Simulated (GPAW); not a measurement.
**Screening of a field by Ga2S2 monolayer**

How does Ga2S2 monolayer screen a perpendicular field?

Main program and level: GPAW 26.7.0; GPAW, PAW setups; layer in a repeated cell with vacuum, relaxation of atoms and in-plane cell, in the first sound run; inputs show where later runs differ.

Most raw output is cut from this account.

## 1. Starting point

The cell holds 4 atoms: 2 S and 2 Ga. Its edges and angles: a = 3.588 Å, b = 3.588 Å, c = 22.439 Å, α = 90.0°, β = 90.0°, γ = 120.0°. Vacuum lies along c.

## 2. Relaxing the atoms

Forces are removed first; all later runs use this geometry.

run.py reads:

```python
import json
import numpy as np
from ase import Atoms
from ase.filters import FrechetCellFilter
from ase.optimize import BFGS
from gpaw import GPAW, PW

slab = Atoms(
    ['S', 'Ga', 'Ga', 'S'],
    positions=[
        [-0.00000, 2.07153, 9.00000],
        [0.00000, 0.00000, 9.99938],
        [0.00000, 0.00000, 12.43938],
        [-0.00000, 2.07153, 13.43875]],
    cell=[[3.588, 0.0, 0.0], [-1.794, 3.1073, 0.0], [0.0, 0.0, 22.4388]],
    pbc=[True, True, True])

slab.calc = GPAW(mode=PW(600), xc='PBE', kpts={'size': (9, 9, 1), 'gamma': True},
                 occupations={'name': 'fermi-dirac', 'width': 0.05}, nbands='200%',
                 convergence={'density': 1e-05}, maxiter=200,
                 symmetry={'tolerance': 1e-3}, txt='slab.txt')
result = {}
# The in-plane cell is free; stress needs a cell that repeats along all three vectors
path = []
opt = BFGS(FrechetCellFilter(slab, mask=[1, 1, 0, 0, 0, 1]), maxstep=0.2)
opt.attach(lambda: path.append((slab.get_potential_energy(), slab.positions.tolist(), slab.get_forces().tolist())))
result['relaxed'] = bool(opt.run(fmax=0.02, steps=45))
result['path'] = path
result['cell'] = slab.cell.tolist()
print('in-plane lattice', slab.cell.cellpar().round(4)[[0, 1, 5]])
energy = slab.get_potential_energy()
fermi = slab.calc.get_fermi_level()
v = slab.calc.get_electrostatic_potential().mean((0, 1)) - fermi
n = slab.calc.get_pseudo_density().mean((0, 1))
L = slab.cell[2, 2]
z = np.arange(len(v)) * L / len(v)
low, high = slab.positions[:, 2].min(), slab.positions[:, 2].max()
below, above = np.interp([low - 6.8, high + 6.8], z, v)
slopes = [np.interp(x, z, np.gradient(v, z)) for x in (low - 6.8, high + 6.8)]
eps = np.array([[slab.calc.get_eigenvalues(k, s) for k in range(len(slab.calc.get_ibz_k_points()))]
                for s in range(slab.calc.get_number_of_spins())]) - fermi
top, bottom = eps[eps < 0].max(), eps[eps > 0].min()
dipole = slab.get_dipole_moment()[2]
print(f'energy {energy:.4f} eV, Fermi level {fermi:.4f} eV, dipole {dipole:.5f} e A')
print(f'potential 6.8 A off the faces, from the Fermi level: lower {below:.4f} eV, upper {above:.4f} eV')
print(f'slope of the potential there: lower {slopes[0]:.5f}, upper {slopes[1]:.5f} eV/A')
print(f'nearest levels on the mesh: {top:.4f} and {bottom:.4f} eV')
print('magnetic moment', round(slab.get_magnetic_moment(), 3))
result.update(energy=energy, fermi=fermi, dipole=dipole, below=below, above=above, slopes=slopes, edges=[top, bottom],
              z=z.tolist(), v=v.tolist(), n=n.tolist(), positions=slab.positions.tolist(),
              forces=slab.get_forces(apply_constraint=False).tolist(), moments=slab.get_magnetic_moments().tolist())
json.dump(result, open('result.json', 'w'))
```

Started as:

```
$ OMP_NUM_THREADS=1 OPENBLAS_NUM_THREADS=1 python run.py
```

Wall time 5.3 min (1 thread of Arm Neoverse V2, shared host); peak memory 0.39 GiB.

Numbers from this step:

* dipole along the normal: -8.50e-4 e·Å
* levels nearest the Fermi level on the mesh: -1.250, 1.092 eV from the Fermi level

The electrostatic potential energy of an electron (without an applied field's), less the Fermi level, planar mean by z:

```
z (Å)  electrostatic potential energy of an electron (without an applied field's), less the Fermi level, planar mean (eV)
  0.0                                                                                                                5.03
  0.5                                                                                                                5.03
  1.0                                                                                                                5.03
  1.5                                                                                                                5.03
  2.0                                                                                                                5.03
  2.5                                                                                                                5.03
  3.0                                                                                                                5.03
  3.5                                                                                                                5.03
  4.0                                                                                                                5.03
  4.5                                                                                                                5.03
  5.0                                                                                                                5.03
  5.5                                                                                                                5.03
  6.0                                                                                                                5.02
  6.5                                                                                                                5.00
  7.0                                                                                                                4.91
  7.5                                                                                                                4.47
  8.0                                                                                                                2.40
  8.5                                                                                                               -5.95
  9.0                                                                                                               -14.6
  9.5                                                                                                               -8.72
 10.0                                                                                                               -10.7
 10.5                                                                                                               -3.73
 11.0                                                                                                                1.18
 11.5                                                                                                               0.890
 12.0                                                                                                               -4.72
 12.5                                                                                                               -10.8
 13.0                                                                                                               -8.77
 13.5                                                                                                               -15.2
 14.0                                                                                                               -4.37
 14.5                                                                                                                2.85
 15.0                                                                                                                4.57
 15.5                                                                                                                4.93
 16.0                                                                                                                5.01
 16.5                                                                                                                5.03
 17.0                                                                                                                5.03
 17.5                                                                                                                5.03
 18.0                                                                                                                5.03
 18.5                                                                                                                5.03
 19.0                                                                                                                5.03
 19.5                                                                                                                5.03
 20.0                                                                                                                5.03
 20.5                                                                                                                5.03
 21.0                                                                                                                5.03
 21.5                                                                                                                5.03
 22.0                                                                                                                5.03
```

The pseudo valence density, planar mean oscillates, so the rows of the table below give means over windows of 1.23 Å about each position, cut where the curve ends. Its maxima inside the range that stand out by 2 % of the span (Å: e/Å³): 8.6: 0.337, 9.3: 0.439, 10.5: 0.163, 11.9: 0.163, 13.1: 0.439, 13.8: 0.337. Its minima: 8.8: 0.327, 10.0: 0.0549, 11.2: 0.103, 12.4: 0.0549, 13.7: 0.327.

Table of pseudo valence density, planar mean by z; means over each step:

```csv
z (Å),"pseudo valence density, planar mean (e/Å³)"
4.30,3.2e-6
5.54,1.2e-4
6.77,0.00539
8.00,0.154
9.22,0.346
10.46,0.118
11.69,0.124
12.92,0.285
14.14,0.227
15.38,0.0138
16.61,3.1e-4
17.83,7.8e-6
```

The relaxation lowered the energy of the cell by 0.170 eV (energies extrapolated to zero smearing; the optimiser's log prints free energies). The largest force left on a free atom is 0.0090 eV/Å.

## 3. The slab's potential

The work function is the vacuum plateau of the electrostatic potential less the Fermi level; a dipole layer lets the two faces have plateaus of their own.

This step: GPAW, PAW setups; slab in vacuum (GPAW 26.7.0).

The cell differs from the one that the last finished run ended in (c 22.439 → 22.670 Å).

run.py, as its differences from that of step 2:

```diff
@@ -3,4 +3,2 @@
 from ase import Atoms
-from ase.filters import FrechetCellFilter
-from ase.optimize import BFGS
 from gpaw import GPAW, PW
@@ -10,22 +8,15 @@
     positions=[
-        [-0.00000, 2.07153, 9.00000],
-        [0.00000, 0.00000, 9.99938],
-        [0.00000, 0.00000, 12.43938],
-        [-0.00000, 2.07153, 13.43875]],
-    cell=[[3.588, 0.0, 0.0], [-1.794, 3.1073, 0.0], [0.0, 0.0, 22.4388]],
-    pbc=[True, True, True])
+        [-0.00000, 2.10349, 9.00000],
+        [0.00000, 0.00000, 10.09491],
+        [0.00000, -0.00000, 12.57485],
+        [-0.00000, 2.10349, 13.66976]],
+    cell=[[3.64336, -0.0, 0.0], [-1.82168, 3.15524, 0.0], [0.0, 0.0, 22.6698]],
+    pbc=[True, True, False])
 
-slab.calc = GPAW(mode=PW(600), xc='PBE', kpts={'size': (9, 9, 1), 'gamma': True},
+slab.calc = GPAW(mode=PW(400), xc='PBE', kpts={'size': (9, 9, 1), 'gamma': True},
                  occupations={'name': 'fermi-dirac', 'width': 0.05}, nbands='200%',
                  convergence={'density': 1e-05}, maxiter=200,
+                 poissonsolver={'dipolelayer': 'xy'},
                  symmetry={'tolerance': 1e-3}, txt='slab.txt')
 result = {}
-# The in-plane cell is free; stress needs a cell that repeats along all three vectors
-path = []
-opt = BFGS(FrechetCellFilter(slab, mask=[1, 1, 0, 0, 0, 1]), maxstep=0.2)
-opt.attach(lambda: path.append((slab.get_potential_energy(), slab.positions.tolist(), slab.get_forces().tolist())))
-result['relaxed'] = bool(opt.run(fmax=0.02, steps=45))
-result['path'] = path
-result['cell'] = slab.cell.tolist()
-print('in-plane lattice', slab.cell.cellpar().round(4)[[0, 1, 5]])
 energy = slab.get_potential_energy()
```

Elapsed: 19 s, on 1 thread; peak memory 0.21 GiB.

This step gave:

* dipole along the normal: -7.89e-4 e·Å
* levels nearest the Fermi level on the mesh: -1.151, 1.194 eV from the Fermi level
* upper work function: 5.134 eV
* lower work function: 5.127 eV
* upper ionisation energy: 6.284 eV

Electrostatic potential energy of an electron (without an applied field's), less the Fermi level, planar mean against z:

z (Å), electrostatic potential energy of an electron (without an applied field's), less the Fermi level, planar mean (eV) and a bar from the least value:
```
      0.0        5.1 ##############################
      0.5        5.1 ##############################
      1.0        5.1 ##############################
      1.5        5.1 ##############################
      2.0        5.1 ##############################
      2.5        5.1 ##############################
      3.0        5.1 ##############################
      3.5        5.1 ##############################
      4.0        5.1 ##############################
      4.5        5.1 ##############################
      5.0        5.1 ##############################
      5.5        5.1 ##############################
      6.0        5.1 ##############################
      6.5        5.1 ##############################
      7.0        5.0 ##############################
      7.5        4.7 #############################
      8.0        3.3 ###########################
      8.5       -3.0 ##################
      9.0      -14.9 
      9.5       -8.9 #########
     10.0      -10.6 ######
     10.5       -5.5 ##############
     11.0        0.7 #######################
     11.5        1.5 #########################
     12.0       -2.8 ##################
     12.5      -10.2 #######
     13.0       -8.8 #########
     13.5      -13.8 ##
     14.0       -7.4 ###########
     14.5        2.0 #########################
     15.0        4.5 #############################
     15.5        5.0 ##############################
     16.0        5.1 ##############################
     16.5        5.1 ##############################
     17.0        5.1 ##############################
     17.5        5.1 ##############################
     18.0        5.1 ##############################
     18.5        5.1 ##############################
     19.0        5.1 ##############################
     19.5        5.1 ##############################
     20.0        5.1 ##############################
     20.5        5.1 ##############################
     21.0        5.1 ##############################
     21.5        5.1 ##############################
     22.0        5.1 ##############################
     22.5        5.1 ##############################
```

The pseudo valence density, planar mean oscillates, so the rows of the table below give means over windows of 1.3 Å about each position, cut where the curve ends. Its maxima inside the range that stand out by 2 % of the span (Å: e/Å³): 9.3: 0.430, 10.6: 0.160, 12.1: 0.160, 13.4: 0.430. Its minima: 10.1: 0.0506, 11.4: 0.105, 12.5: 0.0506.

Pseudo valence density, planar mean against z; means over each step:

```
z (Å)  pseudo valence density, planar mean (e/Å³)
 4.55                                      5.0e-6
 5.85                                      2.4e-4
 7.15                                      0.0136
 8.45                                       0.235
 9.75                                       0.259
11.05                                       0.126
12.35                                       0.146
13.65                                       0.352
14.95                                      0.0703
16.25                                     0.00141
17.55                                      2.7e-5
```

The layer is gapped, so the Fermi level lies somewhere inside the gap, set by smearing and numerics, and these work functions are no property of the material; the band edges below the vacuum level are. The potential is flat to 6.8e-5 eV/Å where it is read, so the vacuum is wide enough.

## 4. Field on

A uniform field along the normal polarises the slab; the atoms stay fixed, so this is the electronic response alone.

run.py, as its differences from that of step 3:

```diff
@@ -4,2 +4,3 @@
 from gpaw import GPAW, PW
+from gpaw.external import ConstantElectricField
 
@@ -19,2 +20,3 @@
                  poissonsolver={'dipolelayer': 'xy'},
+                 external=ConstantElectricField(-0.2, [0, 0, 1]),
                  symmetry={'tolerance': 1e-3}, txt='slab.txt')
```

Elapsed: 60 s, on 1 thread; peak memory 0.29 GiB.

This step gave:

```
dipole along the normal                                         : -0.08058 e·Å
levels nearest the Fermi level on the mesh                      : -1.276, 1.067 eV from the Fermi level
potential below the slab, the applied field's own ramp left out : 4.373 eV from the Fermi level
potential above the slab, the applied field's own ramp left out : 5.641 eV from the Fermi level
```

The electrostatic potential energy of an electron (without an applied field's), less the Fermi level, planar mean by z:

```csv
z (Å),"electrostatic potential energy of an electron (without an applied field's), less the Fermi level, planar mean (eV)"
0.0,5.01
0.5,4.37
1.0,4.37
1.5,4.37
2.0,4.37
2.5,4.37
3.0,4.37
3.5,4.37
4.0,4.37
4.5,4.37
5.0,4.37
5.5,4.37
6.0,4.37
6.5,4.36
7.0,4.30
7.5,4.00
8.0,2.59
8.5,-3.64
9.0,-15.4
9.5,-9.32
10.0,-10.9
10.5,-5.82
11.0,0.476
11.5,1.37
12.0,-2.82
12.5,-10.1
13.0,-8.60
13.5,-13.5
14.0,-7.08
14.5,2.45
15.0,4.95
15.5,5.49
16.0,5.61
16.5,5.63
17.0,5.64
17.5,5.64
18.0,5.64
18.5,5.64
19.0,5.64
19.5,5.64
20.0,5.64
20.5,5.64
21.0,5.64
21.5,5.64
22.0,5.64
22.5,5.31
```

The dipole is now -0.0806 e Å, against -7.9e-4 in the run without a field.

## 5. Field on

run.py, as its differences from that of step 4:

```diff
@@ -20,3 +20,3 @@
                  poissonsolver={'dipolelayer': 'xy'},
-                 external=ConstantElectricField(-0.2, [0, 0, 1]),
+                 external=ConstantElectricField(-0.1, [0, 0, 1]),
                  symmetry={'tolerance': 1e-3}, txt='slab.txt')
```

Wall time 60 s (1 thread); peak memory 0.29 GiB.

Numbers from this step:

```
dipole along the normal                                         : -0.04029 e·Å
levels nearest the Fermi level on the mesh                      : -1.268, 1.077 eV from the Fermi level
potential below the slab, the applied field's own ramp left out : 4.696 eV from the Fermi level
potential above the slab, the applied field's own ramp left out : 5.330 eV from the Fermi level
```

The electrostatic potential energy of an electron (without an applied field's), less the Fermi level, planar mean oscillates, so the rows of the table below give means over windows of 1 Å about each position, cut where the curve ends. Its maxima inside the range that stand out by 2 % of the span (Å: eV): 9.6: -8.84, 11.3: 1.64, 13.1: -8.53. Its minima: 9.1: -15.4, 10.0: -10.9, 12.6: -10.7, 13.6: -14.9.

The electrostatic potential energy of an electron (without an applied field's), less the Fermi level, planar mean by z; means over each step:

z (Å), electrostatic potential energy of an electron (without an applied field's), less the Fermi level, planar mean (eV) and a bar from the least value:
```
        0        4.8 #############################
        1        4.7 #############################
        2        4.7 #############################
        3        4.7 #############################
        4        4.7 #############################
        5        4.7 #############################
        6        4.7 #############################
        7        4.6 #############################
        8        2.1 ########################
        9      -11.2 
       10       -9.4 ###
       11       -0.4 ####################
       12       -3.5 ##############
       13      -10.1 ##
       14       -7.2 #######
       15        4.3 ############################
       16        5.3 ##############################
       17        5.3 ##############################
       18        5.3 ##############################
       19        5.3 ##############################
       20        5.3 ##############################
       21        5.3 ##############################
       22        5.3 ##############################
```

The dipole is now -0.0403 e Å, against -7.9e-4 in the run without a field.

## 6. Field on

run.py, as its differences from that of step 5:

```diff
@@ -20,3 +20,3 @@
                  poissonsolver={'dipolelayer': 'xy'},
-                 external=ConstantElectricField(-0.1, [0, 0, 1]),
+                 external=ConstantElectricField(-0.05, [0, 0, 1]),
                  symmetry={'tolerance': 1e-3}, txt='slab.txt')
```

Wall time 60 s (1 thread); peak memory 0.29 GiB.

[end of part 1 of 2]

[Logs are printed without paths, hosts, clocks, repeated set-up lines and the standing remarks that a program may print on its own settings, such as how far it seeks lower states.]

[Hosts, paths, dates, database ids (printed as entryN), source tags and the programs' standing remarks are cut or masked in the printed files.]
